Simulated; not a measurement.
## MoS2/WS2: band offsets and transmission through a thin layer

Is the second crystal in MoS2/WS2 a barrier for electrons, for holes, or both? The lead is MoS2 2H layers and the layer set into it WS2 2H layers, on a common net of side 3.17 Å (+0.0 % and +0.0 % against typed lattice constants near PBE's). Layer spacings come from each crystal relaxed along the normal on that net, and the joins take the mean spacing. The first steps treat the bulk crystals alone.

Program: an electronic-structure code. Level of theory: PBE+D3(BJ) DFT, plane waves, PAW files, in the first sound run; inputs show where later runs differ. Results are calculated unless marked as measured.

Most raw output is cut from this account.

### Step 1. Starting point

The structure is hexagonal, space group P6_3/mmc (No. 194). The conventional cell has a = 3.170 Å, b = 3.170 Å, c = 12.350 Å, α = 90.00°, β = 90.00°, γ = 120.00°. Nearest to S lie 3 Mo at 2.40 Å. Nearest to Mo lie 6 S at 2.40 Å. Farther neighbours and most contacts between anions are not listed.

### Step 2. Relaxing along the normal, crystal MoS2 2H layers

The crystal is held to the common net and relaxed along the normal.

input.yaml

```yaml
crystal:
  lattice:
    - [3.17, 0.0, 0.0]
    - [-1.585, 2.74530053, 0.0]
    - [0.0, 0.0, 12.35]
  atoms:
    - { symbol: S, position: [0.3333333333, 0.6666666667, 0.0] }
    - { symbol: Mo, position: [0.0, 0.0, 0.1263157895] }
    - { symbol: S, position: [0.3333333333, 0.6666666667, 0.2526315789] }
    - { symbol: S, position: [0.0, 0.0, 0.5] }
    - { symbol: Mo, position: [0.3333333333, 0.6666666667, 0.6263157895] }
    - { symbol: S, position: [0.0, 0.0, 0.7526315789] }
kpoints:
  mp_grid: { grid: [8, 8, 2] }
scf:
  occupations: { method: fixed }
  max_iter: 120
hamiltonian:
  xc: pbe
  dispersion: d3bj
output: {}
relax:
  f_tol: 0.01
  max_steps: 40
  cell: { fix: [a, b, angles] }
```

The run is started by

```sh
$ dft run input.yaml --threads 8 --pin off --max-ram 20480MiB --backend cpu --events-out ev --progress --plain --runs-dir out
```

It took 3.5 s on 8 threads of Intel Xeon at 2.70GHz, shared host; peak memory 0.57 GiB.

The steps of the relaxation:

| step | energy less that of the first step (eV) | largest force component (eV/Å) | pressure (GPa) | volume (Å³) |
| --- | --- | --- | --- | --- |
| 1 | 0.0000 | 0.0359 | -1.52 | 107.48 |
| 2 | -0.0074 | 0.0673 | -1.22 | 103.86 |
| 3 | -0.0100 | 0.0227 | -1.15 | 105.20 |
| 4 | -0.0102 | 0.0010 | -1.21 | 105.00 |
| 5* | -0.0099 | 0.0010 | -1.21 | 105.00 |

Relaxation steps marked * repeat the geometry before them on a plane-wave basis chosen anew for their cell, so energy and pressure can jump there.

Forces are held to the 24 operations that the run works with; a distortion that breaks them can't arise in this run.

| conventional cell, symmetrised | before | after | change |
| --- | --- | --- | --- |
| a (Å) | 3.170 | 3.170 | +0.0 % |
| b (Å) | 3.170 | 3.170 | +0.0 % |
| c (Å) | 12.350 | 12.065 | -2.3 % |
| volume (Å³/atom) | 17.91 | 17.50 | -2.3 % |

The atoms that moved most (Å, as changes of fractional coordinates times the final cell):

| atom | dx | dy | dz | length |
| --- | --- | --- | --- | --- |
| S4 | 0.000 | 0.000 | -0.035 | 0.035 |
| S1 | 0.000 | 0.000 | -0.035 | 0.035 |
| S3 | 0.000 | 0.000 | 0.035 | 0.035 |
| S6 | 0.000 | 0.000 | 0.035 | 0.035 |

The relaxed structure:

```xyz
6
Lattice="3.1700 0.0000 0.0000 -1.5850 2.7453 0.0000 0.0000 0.0000 12.0652" Properties=species:S:1:pos:R:3 pbc="T T T"
S     0.0000    1.8302   -0.0348
Mo    0.0000    0.0000    1.5240
S     0.0000    1.8302    3.0829
S     0.0000    0.0000    5.9978
Mo    0.0000    1.8302    7.5566
S     0.0000    0.0000    9.1155
```

Numbers from this step:

```yaml
free_energy: -13528.0896 eV
fermi_energy: 11.34 eV
pressure: -1.206 GPa
```

The relaxation ends with a largest force component of 9.9e-4 eV/Å.

### Step 3. The bulk crystal and its band edges, crystal MoS2 2H layers

This step: PBE DFT, plane waves, PAW files.

The band edges of this cell are searched, off the mesh as well.

input.yaml

```yaml
crystal:
  lattice:
    - [3.17, 0.0, 0.0]
    - [-1.585, 2.74530053, 0.0]
    - [0.0, 0.0, 12.0652360428]
  atoms:
    - { symbol: S, position: [0.3333333333, 0.6666666667, -0.0028863764] }
    - { symbol: Mo, position: [0.0, 0.0, 0.1263157895] }
    - { symbol: S, position: [0.3333333333, 0.6666666667, 0.2555179554] }
    - { symbol: S, position: [0.0, 0.0, 0.4971136236] }
    - { symbol: Mo, position: [0.3333333333, 0.6666666667, 0.6263157895] }
    - { symbol: S, position: [0.0, 0.0, 0.7555179554] }
kpoints:
  mp_grid: { grid: [12, 12, 2] }
  band_path: { path: [VBM, CBM], npoints: 24 }
scf:
  occupations: { method: fixed }
  max_iter: 120
hamiltonian:
  xc: pbe
output:
  eigenvalues: true
checkpoint:
  write: MoS2.run
  compress: false
  write_wavefunctions: false
```

Elapsed: 3 s, on 8 threads; peak memory 0.55 GiB.

Numbers from this step:

| Quantity | Value |
| --- | --- |
| free energy | -13525.4940 eV |
| gap on the k-mesh | 0.7700 eV |
| gap on path | 0.7568 eV, by band count; negative where bands overlap |
| edge places on path | 0, 0.7020 1/A along the path |

The electronic bands at the labelled points (eV, zero at the Fermi level (highest filled level under fixed occupations); v1 is the highest filled band, c1 the lowest empty one):

| point | v4 | v3 | v2 | v1 | c1 | c2 | c3 | c4 |
| --- | --- | --- | --- | --- | --- | --- | --- | --- |
| VBM | -2.26 | -1.24 | -1.09 | 0.00 | 1.98 | 1.98 | 2.02 | 2.02 |
| halfway | -2.01 | -1.25 | -1.06 | -0.74 | 1.45 | 1.67 | 1.81 | 1.93 |
| CBM | -1.89 | -1.80 | -1.62 | -1.57 | 0.76 | 1.58 | 1.63 | 1.72 |

The searched edges give 0.757 eV, against 0.770 eV on the mesh.

### Step 4. Relaxing along the normal, crystal WS2 2H layers

This step: PBE+D3(BJ) DFT, plane waves, PAW files.

System of this step: WS2. The structure is hexagonal, space group P6_3/mmc (No. 194). The conventional cell has a = 3.170 Å, b = 3.170 Å, c = 12.400 Å, α = 90.00°, β = 90.00°, γ = 120.00°. Nearest to S lie 3 W at 2.41 Å. Nearest to W lie 6 S at 2.41 Å. Farther neighbours and most contacts between anions are not listed.

input.yaml

```yaml
crystal:
  lattice:
    - [3.17, 0.0, 0.0]
    - [-1.585, 2.74530053, 0.0]
    - [0.0, 0.0, 12.4]
  atoms:
    - { symbol: S, position: [0.3333333333, 0.6666666667, 0.0] }
    - { symbol: W, position: [0.0, 0.0, 0.1266129032] }
    - { symbol: S, position: [0.3333333333, 0.6666666667, 0.2532258065] }
    - { symbol: S, position: [0.0, 0.0, 0.5] }
    - { symbol: W, position: [0.3333333333, 0.6666666667, 0.6266129032] }
    - { symbol: S, position: [0.0, 0.0, 0.7532258065] }
kpoints:
  mp_grid: { grid: [8, 8, 2] }
scf:
  occupations: { method: fixed }
  max_iter: 120
hamiltonian:
  xc: pbe
  dispersion: d3bj
output: {}
relax:
  f_tol: 0.01
  max_steps: 40
  cell: { fix: [a, b, angles] }
```

Run time: 3.7 s. Hardware: 8 threads; peak memory 0.57 GiB.

Relaxation path:

| step | energy less that of the first step (eV) | largest force component (eV/Å) | pressure (GPa) | volume (Å³) |
| --- | --- | --- | --- | --- |
| 1 | 0.0000 | 0.0384 | -1.30 | 107.91 |
| 2 | -0.0064 | 0.0760 | -1.00 | 104.19 |
| 3 | -0.0100 | 0.0255 | -0.93 | 105.74 |
| 4 | -0.0102 | 0.0010 | -1.00 | 105.51 |
| 5* | -0.0098 | 0.0012 | -1.00 | 105.51 |

Relaxation steps marked * repeat the geometry before them on a plane-wave basis chosen anew for their cell, so energy and pressure can jump there.

Forces are held to the 24 operations that the run works with; a distortion that breaks them can't arise in this run.

| conventional cell, symmetrised | before | after | change |
| --- | --- | --- | --- |
| a (Å) | 3.170 | 3.170 | +0.0 % |
| b (Å) | 3.170 | 3.170 | +0.0 % |
| c (Å) | 12.400 | 12.124 | -2.2 % |
| volume (Å³/atom) | 17.99 | 17.59 | -2.2 % |

The atoms that moved most (Å, as changes of fractional coordinates times the final cell):

| atom | dx | dy | dz | length |
| --- | --- | --- | --- | --- |
| S3 | 0.000 | 0.000 | 0.034 | 0.034 |
| S6 | 0.000 | 0.000 | 0.034 | 0.034 |
| S1 | 0.000 | 0.000 | -0.034 | 0.034 |
| S4 | 0.000 | 0.000 | -0.034 | 0.034 |

Final coordinates:

```xyz
6
Lattice="3.1700 0.0000 0.0000 -1.5850 2.7453 0.0000 0.0000 0.0000 12.1244" Properties=species:S:1:pos:R:3 pbc="T T T"
S     0.0000    1.8302   -0.0339
W     0.0000    0.0000    1.5351
S     0.0000    1.8302    3.1041
S     0.0000    0.0000    6.0283
W     0.0000    1.8302    7.5973
S     0.0000    0.0000    9.1663
```

Numbers from this step:

```yaml
free_energy: -24385.3148 eV
fermi_energy: 11.96 eV
pressure: -0.9980 GPa
```

The relaxation ends with a largest force component of 0.0012 eV/Å.

### Step 5. The bulk crystal and its band edges, crystal WS2 2H layers

This step: PBE DFT, plane waves, PAW files.

The band edges of the next crystal.

input.yaml

```yaml
crystal:
  lattice:
    - [3.17, 0.0, 0.0]
    - [-1.585, 2.74530053, 0.0]
    - [0.0, 0.0, 12.124382917]
  atoms:
    - { symbol: S, position: [0.3333333333, 0.6666666667, -0.0027965712] }
    - { symbol: W, position: [0.0, 0.0, 0.1266129032] }
    - { symbol: S, position: [0.3333333333, 0.6666666667, 0.2560223777] }
    - { symbol: S, position: [0.0, 0.0, 0.4972034288] }
    - { symbol: W, position: [0.3333333333, 0.6666666667, 0.6266129032] }
    - { symbol: S, position: [0.0, 0.0, 0.7560223777] }
kpoints:
  mp_grid: { grid: [12, 12, 2] }
  band_path: { path: [VBM, CBM], npoints: 24 }
scf:
  occupations: { method: fixed }
  max_iter: 120
hamiltonian:
  xc: pbe
output:
  eigenvalues: true
checkpoint:
  write: WS2.run
  compress: false
  write_wavefunctions: false
```

Elapsed: 3.2 s, on 8 threads; peak memory 0.56 GiB; 19 s of CPU time.

This step gave:

```yaml
free_energy: -24382.7271 eV
gap_on_the_k_mesh: 0.8845 eV
gap_on_path: 0.8780 eV, by band count; negative where bands overlap
edge_places_on_path: 0, 0.6917 1/A along the path
```

Electronic bands along the path, in eV, zero at the Fermi level (highest filled level under fixed occupations); v1 is the highest filled band, c1 the lowest empty one:

| point | v4 | v3 | v2 | v1 | c1 | c2 | c3 | c4 |
| --- | --- | --- | --- | --- | --- | --- | --- | --- |
| VBM | -2.30 | -1.41 | -1.26 | 0.00 | 2.17 | 2.17 | 2.18 | 2.18 |
| halfway | -2.22 | -1.34 | -1.27 | -0.76 | 1.54 | 1.92 | 1.94 | 2.12 |
| CBM | -2.18 | -2.00 | -1.64 | -1.58 | 0.88 | 1.79 | 2.00 | 2.08 |

The searched edges give 0.878 eV, against 0.885 eV on the mesh.

### Step 6. T(E) of the stack, stack MoS2 24 / WS2 6, barrier thickness 12.12 Å

This step: PBE DFT, plane waves, PAW files; ballistic transmission by layer matching, the first crystal as both leads.

System of this step: MoS2 (24) / WS2 (6). The cell holds 30 atoms: 20 S, 8 Mo and 2 W. Its edges and angles: a = 3.170 Å, b = 3.170 Å, c = 60.385 Å, α = 90.0°, β = 90.0°, γ = 120.0°. Regions: 0: MoS2, 24 atoms (16 S and 8 Mo); 1: WS2, 6 atoms (4 S and 2 W). The structure's axis is c.

The layer is set into the first crystal, whose middle serves as both leads. T(E) is solved over a window about the lead's gap, at the wavevectors (0, 0) and (0.1771, 0.1771).

input.yaml

```yaml
crystal:
  lattice:
    - [3.17, 0.0, 0.0]
    - [-1.585, 2.74530053, 0.0]
    - [0.0, 0.0, 60.3853270882]
  atoms:
    - { symbol: S, position: [0.3333333333, 0.6666666667, 0.0] }
    - { symbol: Mo, position: [0.0, 0.0, 0.0258151227] }
    - { symbol: S, position: [0.3333333333, 0.6666666667, 0.0516302454] }
    - { symbol: S, position: [0.0, 0.0, 0.0999020509] }
    - { symbol: Mo, position: [0.3333333333, 0.6666666667, 0.1257171736] }
    - { symbol: S, position: [0.0, 0.0, 0.1515322963] }
    - { symbol: S, position: [0.3333333333, 0.6666666667, 0.1998041018] }
    - { symbol: Mo, position: [0.0, 0.0, 0.2256192245] }
[... 18 atom lines left out ...]
    - { symbol: S, position: [0.3333333333, 0.6666666667, 0.851259702] }
    - { symbol: S, position: [0.0, 0.0, 0.8996848999] }
    - { symbol: W, position: [0.3333333333, 0.6666666667, 0.9256681991] }
    - { symbol: S, position: [0.0, 0.0, 0.9516514983] }
kpoints:
  mp_grid: { grid: [12, 12, 1] }
scf:
  occupations: { method: fermi_dirac, width: 0.02585 }
  max_iter: 120
hamiltonian:
  xc: pbe
output:
  eigenvalues: true
  transmission:
    leads: [[9, 15]]
    kpoints: [[0.0, 0.0], [0.1771, 0.1771]]
    e_range: [-1.88, 2.42]
    de: 0.05
  write_potential: true
  write_density: true
  volumetric_format: npy
```

Wall time 20 s (8 threads); peak memory 3.9 GiB.

Numbers from this step:

- free energy: -78484.7041 eV
- Fermi energy: 11.84 eV
- potential step in the lower lead: 0 meV
- slowest decay in the lead, at its filling level: 0.1959 Å⁻¹

One spin. The transmission, mean over the listed wavevectors by energy, zero at the Fermi level:

energy (eV), transmission, mean over the listed wavevectors and a bar:
```
   -1.780       0.46 ##############
   -1.580       0.00 
   -1.380       0.42 ############
   -1.180       0.43 #############
   -0.980       0.44 #############
   -0.780       0.47 ##############
   -0.580       0.50 ###############
   -0.380       0.00 
   -0.180       0.00 
    0.020       0.00 
    0.220       0.00 
    0.420       0.05 #
    0.620       0.23 #######
    0.820       0.42 #############
    1.020       0.50 ###############
    1.220       0.00 
    1.420       0.00 
    1.620       0.00 
    1.820       0.31 #########
    1.920       1.01 ##############################
    2.020       0.00 
    2.220       0.00 
    2.420       0.00
```

Lower lead, k parallel (0, 0); values up to 1.494 1/Å, a degenerate pair printed once or twice; energies at which all values exceed this have no row. The Im kz of the slowest decaying states by energy, zero at the Fermi level:

| energy (eV) | decay 1 (Å⁻¹) | decay 2 (Å⁻¹) | decay 3 (Å⁻¹) | decay 4 (Å⁻¹) |
| --- | --- | --- | --- | --- |
| -1.7300 | 0.651 | 0.994 | 1.05 | - |
| -1.4800 | 0.674 | 0.963 | 1.03 | - |
| -1.2300 | 0.687 | 0.929 | 1.01 | - |
| -0.9800 | 0.694 | 0.892 | 0.987 | - |
| -0.7300 | 0.696 | 0.851 | 0.960 | - |
| -0.4800 | 0.693 | 0.803 | 0.930 | - |
| -0.2300 | 0.232 | 0.686 | 0.743 | 0.897 |
| 0.0200 | 0.405 | 0.650 | 0.676 | 0.858 |
| 0.2700 | 0.551 | 0.664 | 0.812 | - |
| 0.5200 | 0.566 | 0.652 | 0.753 | 1.48 |
| 0.7700 | 0.577 | 0.658 | 1.45 | - |
| 1.0200 | 0.585 | 0.600 | 1.43 | - |
| 1.2700 | 0.516 | 0.589 | 1.40 | - |
| 1.5200 | 0.334 | 0.592 | 1.37 | - |
| 1.7700 | 0.531 | 0.593 | 1.35 | - |
| 2.0200 | 0.180 | 0.592 | 0.623 | 1.32 |
| 2.2700 | 0.361 | 0.590 | 0.671 | 1.29 |

Lower lead, k parallel (0.1771, 0.1771); values up to 1.494 1/Å, a degenerate pair printed once or twice; energies at which all values exceed this have no row. The Im kz of the slowest decaying states by energy, zero at the Fermi level:

| energy (eV) | decay 1 (Å⁻¹) | decay 2 (Å⁻¹) | decay 3 (Å⁻¹) | decay 4 (Å⁻¹) |
| --- | --- | --- | --- | --- |
| -1.780 | 0.237 | 0.502 | 0.951 | 0.972 |
| -1.580 | 0.260 | 0.538 | 0.982 | 1.00 |
| -1.380 | 0.273 | 0.564 | 0.996 | 1.02 |
| -1.180 | 0.281 | 0.587 | 1.00 | 1.03 |
| -0.980 | 0.282 | 0.573 | 0.642 | 1.00 |
| -0.780 | 0.279 | 0.568 | 0.689 | 1.01 |
| -0.580 | 0.271 | 0.569 | 0.742 | 1.01 |
| -0.380 | 0.256 | 0.569 | 0.826 | 1.03 |
| -0.180 | 0.232 | 0.569 | 0.942 | 0.955 |
| 0.020 | 0.196 | 0.568 | 0.863 | 0.965 |
| 0.220 | 0.132 | 0.567 | 0.797 | 0.958 |
| 0.420 | 0.564 | 0.677 | 0.806 | 0.946 |
| 0.620 | 0.544 | 0.561 | 0.834 | 0.931 |
| 0.820 | 0.433 | 0.557 | 0.834 | 0.914 |
| 1.020 | 0.309 | 0.552 | 0.826 | 0.895 |
| 1.220 | 0.0407 | 0.0654 | 0.548 | 0.815 |
| 1.420 | 0.0716 | 0.546 | 0.800 | 0.851 |
| 1.620 | 0.134 | 0.546 | 0.783 | 0.824 |
| 1.820 | 0.199 | 0.552 | 0.764 | 0.794 |
| 2.020 | 0.074 | 0.244 | 0.567 | 0.743 |
| 2.220 | 0.250 | 0.293 | 0.599 | 0.707 |
| 2.420 | 0.232 | 0.406 | 0.645 | 0.685 |

At the listed wavevectors the lead's channels close after -0.43 eV and open again at +0.37 eV (grid energies). At +0.57 eV, 0.2 eV over the upper of these grid energies, the mean transmission is 0.18, and at -0.63 eV it is 0.49.

[end of part 1 of 2]

[Logs are printed without paths, hosts, clocks, repeated set-up lines and the standing remarks that a program may print on its own settings, such as how far it seeks lower states.]

[Hosts, paths, dates, database ids (printed as entryN), source tags and the programs' standing remarks are cut or masked in the printed files.]
